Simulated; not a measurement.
# InTe2 (built on the sites of a database entry of BiO2): following an unstable mode, part 2 of 2

Wanted: the energy along a soft mode of InTe2 (built on the sites of a database entry of BiO2) and the structure at the end.

DFT PBE+D3(BJ), scalar-relativistic, plane waves, PAW.

So far, highest frequency on the path or at a solved wavevector (cm⁻¹): step 2 (phonons on a q mesh) 103. Also lowest frequency on the path (cm⁻¹): step 2 -89.7.

The structure was built from a prototype and need not be the compound's stable phase.

### 5. Energy along the mode, all amplitudes (two of the runs are shown above)

An imaginary frequency means negative curvature, so the energy should fall and then rise again as anharmonic terms take over.

This step gave:

- depth at the lowest point sampled: 91.25 meV/atom
- largest atomic shift at that point: 0.6 Å

Energy from the parent against largest atomic shift:

```tsv
largest atomic shift (Å)	energy from the parent (meV/atom)
0.000	0
0.040	-1.32
0.080	-5.24
0.140	-15.3
0.220	-33.4
0.320	-57.8
0.450	-83.0
0.600	-91.2
```

Displacement at unit largest shift by atom:

```tsv
atom	x (Å)	y (Å)	z (Å)	size
In1	-0.16	-0.16	0.16	0.27
In2	0.16	0.16	-0.16	0.27
In3	0.16	0.16	-0.16	0.27
In4	-0.16	-0.16	0.16	0.27
Te5	-0.49	-0.41	0.41	0.76
Te6	-1.00	0.00	0.00	1.00
Te7	0.49	0.41	-0.41	0.76
Te8	1.00	0.00	0.00	1.00
Te9	0.49	0.41	-0.41	0.76
Te10	-1.00	0.00	0.00	1.00
Te11	-0.49	-0.41	0.41	0.76
Te12	1.00	0.00	0.00	1.00
```

The lowest of the steps tried is the last one, at 0.6 Å, 91.2 meV/atom below the parent; the bottom of the well need not coincide with a step.

### 6. Relaxing from the distorted cell

Starting from the lowest point found, all atoms and the cell are let go, so that strain and other modes of the same symmetry can join in.

Input file input.yaml:

```yaml
crystal:
  lattice:
    - [0.0, -3.6246535423, -3.6246535423]
    - [7.2493070846, 3.6246535423, -3.6246535423]
    - [3.6246535423, -7.2493070846, 3.6246535423]
  atoms:
    - { symbol: In, position: [0.7468140883, 0.7337831105, 0.5063718234] }
    - { symbol: In, position: [0.5031859117, 0.5162168895, -0.0063718234] }
    - { symbol: In, position: [0.2531859117, 0.2662168895, 0.4936281766] }
    - { symbol: In, position: [-0.0031859117, -0.0162168895, 0.0063718234] }
    - { symbol: Te, position: [0.0555289151, 0.2650740956, 0.8889421699] }
    - { symbol: Te, position: [0.8331879795, 0.000421449, 0.3336240411] }
    - { symbol: Te, position: [0.5694710849, 0.8599259044, 0.8610578301] }
    - { symbol: Te, position: [0.2918120205, 0.624578551, 0.4163759589] }
    - { symbol: Te, position: [0.1944710849, 0.9849259044, 0.6110578301] }
    - { symbol: Te, position: [0.9581879795, 0.625421449, 0.0836240411] }
    - { symbol: Te, position: [0.6805289151, 0.3900740956, 0.6389421699] }
    - { symbol: Te, position: [0.4168120205, 0.249578551, 0.1663759589] }
kpoints:
  mp_grid: { grid: [8, 4, 8] }
hamiltonian:
  xc: pbe
  dispersion: d3bj
scf:
  occupations: { method: methfessel_paxton, width: 0.2 }
output:
  forces: true
  stress: true
  eigenvalues: true
relax:
  adjacent_minimum: "off"
  f_tol: 0.002
  max_steps: 120
  cell: { stress_tol: 0.03 }
```

Command:

```
dft run input.yaml --threads 8 --pin off --max-ram 14336MiB --backend cpu --events-out ev --progress --plain --runs-dir out
```

Numbers of over 12 decimals in the logs are rounded to 6 here.

What it wrote:

```text
[...]
Crystal: 12 atoms, lattice volume = 380.969 Å³
Basis set: ecut = 420 eV, 7411 PW (Γ), exchange–correlation on 72×120×120 points (8 copies of the dense FFT grid, shifted against one another)
Bands: 108, of which v1, the nominal top of the filled ones, is band 90 counted from 1 (89 counted from 0)
Symmetry: 4 space group operations
[...]
k-points: 78 of 256
[...]
SCF iter   1: F=—  HF=-78234.842980 eV  |F-HF|=—  |Δ(HF+E_count)|=         —  Δρ=2.24e-3  dr2=4.63e-2  ethr=1.77e-3  ⟨swp⟩=7.4  Hψ=33222  notcnv=0
[...]
SCF iter   8: F=-78234.827535 eV  HF=-78234.827535 eV  |F-HF|=4.63e-9  |Δ(HF+E_count)|=   2.42e-8  S|Δr|=    0.00e0  Δρ=1.57e-6  dr2=8.24e-9  ethr=5.56e-11  ⟨swp⟩=11.3  Hψ=40763  notcnv=0
SCF 1 converged in 8 iterations: F = -78234.827535 eV  dr2 = 8.24e-9
[...]
relax step   1: F+E_penalty+E_count = -78234.82753532 eV  Δ(F+E_penalty+E_count) = +0.000e0 eV  max|allowed force component| = 4.806e-1 eV/Å  Δτ_max = 0.0000 Å  P = +1.495 GPa  Ω = 380.969 Å³  (8 SCF iters, dr2 threshold 1.00e-7 eV, accepted)
Crystal: 12 atoms, lattice volume = 397.615 Å³
Basis set: ecut = 420 eV, 7771 PW (Γ), exchange–correlation on 72×120×120 points (8 copies of the dense FFT grid, shifted against one another)
[...]
iter 1 solved again at ethr=2.10e-4 eV; its pass at ethr=3.10e-3 eV (dr2=3.78e-1 eV) is discarded
[...]
SCF iter   7: F=-78235.440892 eV  HF=-78235.440893 eV  |F-HF|=5.21e-7  |Δ(HF+E_count)|=   3.44e-7  S|Δr|=    0.00e0  Δρ=9.66e-6  dr2=8.00e-7  ethr=6.67e-10  ⟨swp⟩=8.5  Hψ=38624  notcnv=0
SCF 2 converged in 7 iterations: F = -78235.440892 eV  dr2 = 8.00e-7
relax step   2: F+E_penalty+E_count = -78235.44089204 eV  Δ(F+E_penalty+E_count) = -6.134e-1 eV  max|allowed force component| = 4.804e-1 eV/Å  Δτ_max = 0.1906 Å  P = -0.641 GPa  Ω = 397.615 Å³  energy of the carried Pulay correction = -3.240e-3 eV  (7 SCF iters, dr2 threshold 1.20e-6 eV, accepted)
Crystal: 12 atoms, lattice volume = 399.501 Å³
Basis set: ecut = 420 eV, 7823 PW (Γ), exchange–correlation on 72×120×120 points (8 copies of the dense FFT grid, shifted against one another)
[...]
SCF iter   7: F=-78235.971119 eV  HF=-78235.971119 eV  |F-HF|=1.85e-7  |Δ(HF+E_count)|=   8.12e-8  S|Δr|=    0.00e0  Δρ=1.02e-5  dr2=5.38e-7  ethr=6.67e-10  ⟨swp⟩=9.8  Hψ=40520  notcnv=0
SCF 3 converged in 7 iterations: F = -78235.971119 eV  dr2 = 5.38e-7
relax step   3: F+E_penalty+E_count = -78235.97111860 eV  Δ(F+E_penalty+E_count) = -5.302e-1 eV  max|allowed force component| = 4.937e-1 eV/Å  Δτ_max = 0.1952 Å  P = -0.766 GPa  Ω = 399.501 Å³  energy of the carried Pulay correction = -3.593e-3 eV  (7 SCF iters, dr2 threshold 1.20e-6 eV, accepted)
[... from here on, the SCF cycles and remarks between the steps are left out ...]
relax step   4: F+E_penalty+E_count = -78236.38906864 eV  Δ(F+E_penalty+E_count) = -4.180e-1 eV  max|allowed force component| = 4.041e-1 eV/Å  Δτ_max = 0.1971 Å  P = -0.602 GPa  Ω = 398.109 Å³  energy of the carried Pulay correction = -3.332e-3 eV  (7 SCF iters, dr2 threshold 1.20e-6 eV, accepted)
relax step   5: F+E_penalty+E_count = -78236.66848021 eV  Δ(F+E_penalty+E_count) = -2.794e-1 eV  max|allowed force component| = 1.927e-1 eV/Å  Δτ_max = 0.1981 Å  P = -0.370 GPa  Ω = 393.735 Å³  energy of the carried Pulay correction = -2.505e-3 eV  (6 SCF iters, dr2 threshold 1.20e-6 eV, accepted)
relax step   6: F+E_penalty+E_count = -78236.83490175 eV  Δ(F+E_penalty+E_count) = -1.664e-1 eV  max|allowed force component| = 1.127e-1 eV/Å  Δτ_max = 0.1949 Å  P = -0.139 GPa  Ω = 387.300 Å³  energy of the carried Pulay correction = -1.259e-3 eV  (7 SCF iters, dr2 threshold 1.20e-6 eV, accepted)
relax step   7: F+E_penalty+E_count = -78236.92444182 eV  Δ(F+E_penalty+E_count) = -8.954e-2 eV  max|allowed force component| = 2.262e-1 eV/Å  Δτ_max = 0.1951 Å  P = -0.282 GPa  Ω = 381.982 Å³  energy of the carried Pulay correction = -2.039e-4 eV  (6 SCF iters, dr2 threshold 9.81e-7 eV, accepted)
relax step   8: F+E_penalty+E_count = -78236.94780561 eV  Δ(F+E_penalty+E_count) = -2.336e-2 eV  max|allowed force component| = 9.709e-2 eV/Å  Δτ_max = 0.0806 Å  P = +0.158 GPa  Ω = 374.471 Å³  energy of the carried Pulay correction = +1.329e-3 eV  (6 SCF iters, dr2 threshold 1.20e-6 eV, accepted)
relax step   9: F+E_penalty+E_count = -78236.96292136 eV  Δ(F+E_penalty+E_count) = -1.512e-2 eV  max|allowed force component| = 4.225e-2 eV/Å  Δτ_max = 0.0605 Å  P = +0.015 GPa  Ω = 374.898 Å³  energy of the carried Pulay correction = +1.241e-3 eV  (6 SCF iters, dr2 threshold 5.89e-7 eV, accepted)
relax step  10: F+E_penalty+E_count = -78236.96651670 eV  Δ(F+E_penalty+E_count) = -3.595e-3 eV  max|allowed force component| = 4.131e-2 eV/Å  Δτ_max = 0.0438 Å  P = -0.011 GPa  Ω = 374.205 Å³  energy of the carried Pulay correction = +1.385e-3 eV  (6 SCF iters, dr2 threshold 1.12e-7 eV, accepted)
relax step  11: F+E_penalty+E_count = -78236.96699826 eV  Δ(F+E_penalty+E_count) = -4.816e-4 eV  max|allowed force component| = 2.396e-2 eV/Å  Δτ_max = 0.0269 Å  P = +0.004 GPa  Ω = 374.425 Å³  energy of the carried Pulay correction = +1.339e-3 eV  (6 SCF iters, dr2 threshold 1.07e-7 eV, accepted)
relax step  12: F+E_penalty+E_count = -78236.96723623 eV  Δ(F+E_penalty+E_count) = -2.380e-4 eV  max|allowed force component| = 3.191e-2 eV/Å  Δτ_max = 0.0180 Å  P = -0.003 GPa  Ω = 374.485 Å³  energy of the carried Pulay correction = +1.327e-3 eV  (6 SCF iters, dr2 threshold 3.59e-8 eV, accepted)
relax step  13: F+E_penalty+E_count = -78236.96752408 eV  Δ(F+E_penalty+E_count) = -2.879e-4 eV  max|allowed force component| = 8.951e-3 eV/Å  Δτ_max = 0.0083 Å  P = -0.003 GPa  Ω = 374.261 Å³  energy of the carried Pulay correction = +1.373e-3 eV  (6 SCF iters, dr2 threshold 6.36e-8 eV, accepted)
relax step  14: F+E_penalty+E_count = -78236.96756785 eV  Δ(F+E_penalty+E_count) = -4.377e-5 eV  max|allowed force component| = 2.258e-3 eV/Å  Δτ_max = 0.0025 Å  P = +0.008 GPa  Ω = 374.206 Å³  energy of the carried Pulay correction = +1.384e-3 eV  (5 SCF iters, dr2 threshold 5.01e-9 eV, accepted)
relax step  15: F+E_penalty+E_count = -78236.96755966 eV  Δ(F+E_penalty+E_count) = +8.193e-6 eV  max|allowed force component| = 1.172e-3 eV/Å  Δτ_max = 0.0010 Å  P = -0.003 GPa  Ω = 374.272 Å³  energy of the carried Pulay correction = +1.371e-3 eV  (6 SCF iters, dr2 threshold 3.19e-10 eV, accepted)
[...]
SCF iter   7: F=-78236.967564 eV  HF=-78236.967564 eV  |F-HF|=0.00e0  |Δ(HF+E_count)|=  2.91e-11  S|Δr|=    0.00e0  Δρ=3.57e-8  dr2=8.70e-12  ethr=1.00e-12  ⟨swp⟩=4.9  Hψ=32215  notcnv=0
SCF 16 converged in 7 iterations: F = -78236.967564 eV  dr2 = 8.70e-12
relax step  16: F+E_penalty+E_count = -78236.96756413 eV  Δ(F+E_penalty+E_count) = -4.470e-6 eV  max|allowed force component| = 1.218e-3 eV/Å  Δτ_max = 0.0000 Å  P = -0.013 GPa  Ω = 374.272 Å³  stress off target by 1.85e-2 GPa  SCF on the basis re-selected at this cell (its energy is not comparable with the rows above)  (7 SCF iters)
basis re-selected at this cell: Δ(F+E_penalty+E_count) = -4.470e-6 eV, ΔP = -0.010 GPa vs the last step (what re-selecting the basis moved, of the pressure what is left beyond the Pulay correction that the steps carried, after the strain that the cell walked since its last selection, with what the two solves' SCF thresholds leave and, on support functions, any second-order correction that the steps lacked; it is no m [...]
SCF converged after 7 iterations
[...]
Free energy (F): -78236.967564 eV
[...]
Internal energy: -78236.967601 eV  (E = F + TS)
E sigma→0 (E₀):  -78236.967573 eV
Entropy (-TS):   0.000037 eV (0.003 meV/atom)
Fermi energy:    9.143804 eV
[...]
--- Forces (eV/Å), atoms counted from 1 ---
  atom   1  In    -0.00044799     0.00121801    -0.00121801
  atom   2  In     0.00044799    -0.00121801     0.00121801
  atom   3  In    -0.00041283    -0.00029939     0.00029939
  atom   4  In     0.00041283     0.00029939    -0.00029939
  atom   5  Te    -0.00027224    -0.00022462     0.00022462
  atom   6  Te     0.00022734    -0.00059514     0.00059514
  atom   7  Te    -0.00005753     0.00026593    -0.00026593
  atom   8  Te     0.00096676    -0.00031888     0.00031888
  atom   9  Te     0.00027224     0.00022462    -0.00022462
  atom  10  Te    -0.00096676     0.00031888    -0.00031888
  atom  11  Te     0.00005753    -0.00026593     0.00026593
  atom  12  Te    -0.00022734     0.00059514    -0.00059514
  max |Σ_I F_I| component: 2.44e-19 eV/Å
--- Stress (GPa, compression-positive) ---
       -0.006915      -0.000498       0.000498
       -0.000498      -0.016045       0.002397
        0.000498       0.002397      -0.016045
  P = ⅓ Tr σ = -0.0130 GPa (-0.130 kbar)
--- Band table (eV; the first three rows and the last of 78) ---
  k-point 0: bands = [... 86 lower, 7.7265, 7.8200, 8.2318, 9.0259, 9.1264, 9.3403, 9.5820, 9.8350, ... 14 higher]
  k-point 1: bands = [... 86 lower, 7.8345, 8.0065, 8.1597, 8.9488, 9.0756, 9.1862, 9.4949, 10.0068, ... 14 higher]
  k-point 2: bands = [... 86 lower, 7.7204, 7.8005, 8.5201, 8.6790, 8.8638, 9.0215, 9.7075, 10.1574, ... 14 higher]
  k-point 77: bands = [... 86 lower, 8.2785, 8.6294, 9.0269, 9.1840, 9.4628, 10.1126, 10.6207, 10.8682, ... 14 higher]
--- Relaxed structure (15 steps of the walk, 15 accepted, 1 SCFs on fresh bases) ---
  F+E_penalty+E_count = -78236.96756413 eV   max|allowed force component| = 1.218e-3 eV/Å   (the final SCF, on the basis selected at the relaxed cell)
  cell:  # Å, volume = 374.2719 Å³
    - [0.0, -3.716662, -3.716662]
    - [7.635535, 3.180803, -3.180803]
    - [3.981989, -6.793757, 3.077095]
  atoms:
    - { symbol: In, position: [0.734843, 0.722026, 0.530315] }
    - { symbol: In, position: [0.515157, 0.527974, -0.030315] }
    - { symbol: In, position: [0.273161, 0.375935, 0.453679] }
    - { symbol: In, position: [-0.023161, -0.125935, 0.046321] }
    - { symbol: Te, position: [0.045024, 0.193702, 0.909952] }
    - { symbol: Te, position: [0.817380, 0.040041, 0.365239] }
    - { symbol: Te, position: [0.566989, 0.851542, 0.866023] }
    - { symbol: Te, position: [0.315052, 0.703959, 0.369896] }
    - { symbol: Te, position: [0.204976, 1.056298, 0.590048] }
    - { symbol: Te, position: [0.934948, 0.546041, 0.130104] }
    - { symbol: Te, position: [0.683011, 0.398458, 0.633977] }
    - { symbol: Te, position: [0.432620, 0.209959, 0.134761] }
```

The job ended after 5.9 min (8 threads of Intel Xeon Platinum 8488C (Sapphire Rapids), shared host; peak memory 3.3 GiB; 46 min of CPU time).

Step by step:

```tsv
step	energy less that of the first step (eV)	largest force component (eV/Å)	pressure (GPa)	volume (Å³)
1	0.0000	0.4806	1.50	380.97
2	-0.6134	0.4804	-0.64	397.62
3	-1.1436	0.4937	-0.77	399.50
4	-1.5615	0.4041	-0.60	398.11
5	-1.8409	0.1927	-0.37	393.73
6	-2.0074	0.1127	-0.14	387.30
7	-2.0969	0.2262	-0.28	381.98
8	-2.1203	0.0971	0.16	374.47
9	-2.1354	0.0422	0.01	374.90
10	-2.1390	0.0413	-0.01	374.20
11	-2.1395	0.0240	0.00	374.42
12	-2.1397	0.0319	0.00	374.49
13	-2.1400	0.0090	0.00	374.26
14	-2.1400	0.0023	0.01	374.21
15	-2.1400	0.0012	0.00	374.27
16*	-2.1400	0.0012	-0.01	374.27
```

Relaxation steps marked * repeat the geometry before them on a plane-wave basis chosen anew for their cell, so energy and pressure can jump there.

The run keeps the 4 symmetry operations that it works with, so distortions that break them were not tested.

```tsv
cell as run	before	after	change
a (Å)	5.126	5.256	+2.5 %
b (Å)	8.879	8.862	-0.2 %
c (Å)	8.879	8.455	-4.8 %
α (°)	99.59	90.76	-8.9 %
β (°)	73.22	71.89	-1.8 %
volume (Å³/atom)	31.75	31.19	-1.8 %
```

The atoms that moved most (Å, as changes of fractional coordinates times the final cell):

```tsv
atom	dx	dy	dz	length
In3	0.679	0.546	-0.546	1.028
In4	-0.679	-0.546	0.546	1.028
Te10	-0.421	-0.482	0.482	0.801
Te8	0.421	0.482	-0.482	0.801
Te5	-0.461	-0.331	0.331	0.657
Te9	0.461	0.331	-0.331	0.657
Te6	0.428	-0.030	0.030	0.431
Te12	-0.428	0.030	-0.030	0.431
```

The relaxed structure:

```cif
data_structure
_symmetry_space_group_name_H-M 'P 1'
_symmetry_Int_Tables_number 1
_cell_length_a 5.2562
_cell_length_b 8.8621
_cell_length_c 8.4546
_cell_angle_alpha 90.759
_cell_angle_beta 71.890
_cell_angle_gamma 90.000
_cell_volume 374.27
loop_
_atom_site_label
_atom_site_type_symbol
_atom_site_fract_x
_atom_site_fract_y
_atom_site_fract_z
_atom_site_occupancy
In1 In 0.73484 0.72203 0.53031 1
In2 In 0.51516 0.52797 0.96969 1
In3 In 0.27316 0.37594 0.45368 1
In4 In 0.97684 0.87406 0.04632 1
Te5 Te 0.04502 0.19370 0.90995 1
Te6 Te 0.81738 0.04004 0.36524 1
Te7 Te 0.56699 0.85154 0.86602 1
Te8 Te 0.31505 0.70396 0.36990 1
Te9 Te 0.20498 0.05630 0.59005 1
Te10 Te 0.93495 0.54604 0.13010 1
Te11 Te 0.68301 0.39846 0.63398 1
Te12 Te 0.43262 0.20996 0.13476 1
```

Numbers from this step:

```yaml
pressure: -0.01300 GPa
volume_per_atom: 31.19 Å³
```

The distorted start has space group C2/m; the relaxation ends in C2/m.

### 7. The phases reached

The phases reached along the modes that were followed are set side by side.

Energies are those of the first relaxation, on the mesh of the frozen mode; space group, volume and gap are those of the last relaxation. Phases, by row:

```tsv
mode frozen in	space group	energy from parent (meV/atom)	volume (Å³/atom)	gap on mesh (eV)	lowest zone-centre optical mode (cm⁻¹)	largest shift (Å)
parent	Fm-3m	0	31.75	0	–	–
q = (0, -0.5, -0.5), 89i cm⁻¹	P4_2/nmc	-213.5	32.24	0	-22.3	0.579
q = (0, 0.25, -0.5), 83i cm⁻¹	C2/m	-269.6	31.19	0	–	1.255
```

### 8. Results

- unstable mode of the parent: q = (0, 0.25, -0.5), 83i cm⁻¹
- depth at the lowest point sampled: 91.2 meV/atom
- largest atomic shift at that point: 0.6 Å
- space group reached (within 0.01 Å): C2/m
- energy gained over the parent (first relaxation, on the mesh of the frozen mode): 270 meV/atom
- volume per atom, phase reached: 31.2 Å³

Along this mode the structure falls into C2/m, 270 meV/atom below the parent. At the parent's cell the well is 91.25 meV/atom deep on the steps tried, with its lowest point at a shift of 0.6 Å. That is the last step tried, so the steps alone don't bracket the bottom of the well. Relaxing atoms and cell changes the gain by +178.38 meV/atom against the lowest step (energies at zero smearing). Most of the total comes from this relaxation. The modes of the phase reached were not computed on this path. Of the 2 patterns followed to their end from this parent, this one reaches the lowest energy. Each path keeps the symmetry of its pattern, so a lower phase may lie along a pattern not tried. With no gap, or one that is small against the smearing, the frequencies hang on the k mesh and the smearing, most of all near Kohn anomalies. The phonon runs are without spin polarisation, although the cell has an odd electron count. Spin-orbit coupling is left out, which can matter for the heavy elements here. In the phonons the program treats the change of the C6 weights of the dispersion term with coordination only in part. The starting cell was built on a prototype and not taken from a measurement, so the phase need not exist.

[Logs are printed without paths, hosts, clocks, repeated set-up lines and the standing remarks that a program may print on its own settings, such as how far it seeks lower states.]

[Hosts, paths, dates, database ids (printed as entryN), source tags and the programs' standing remarks are cut or masked in the printed files.]
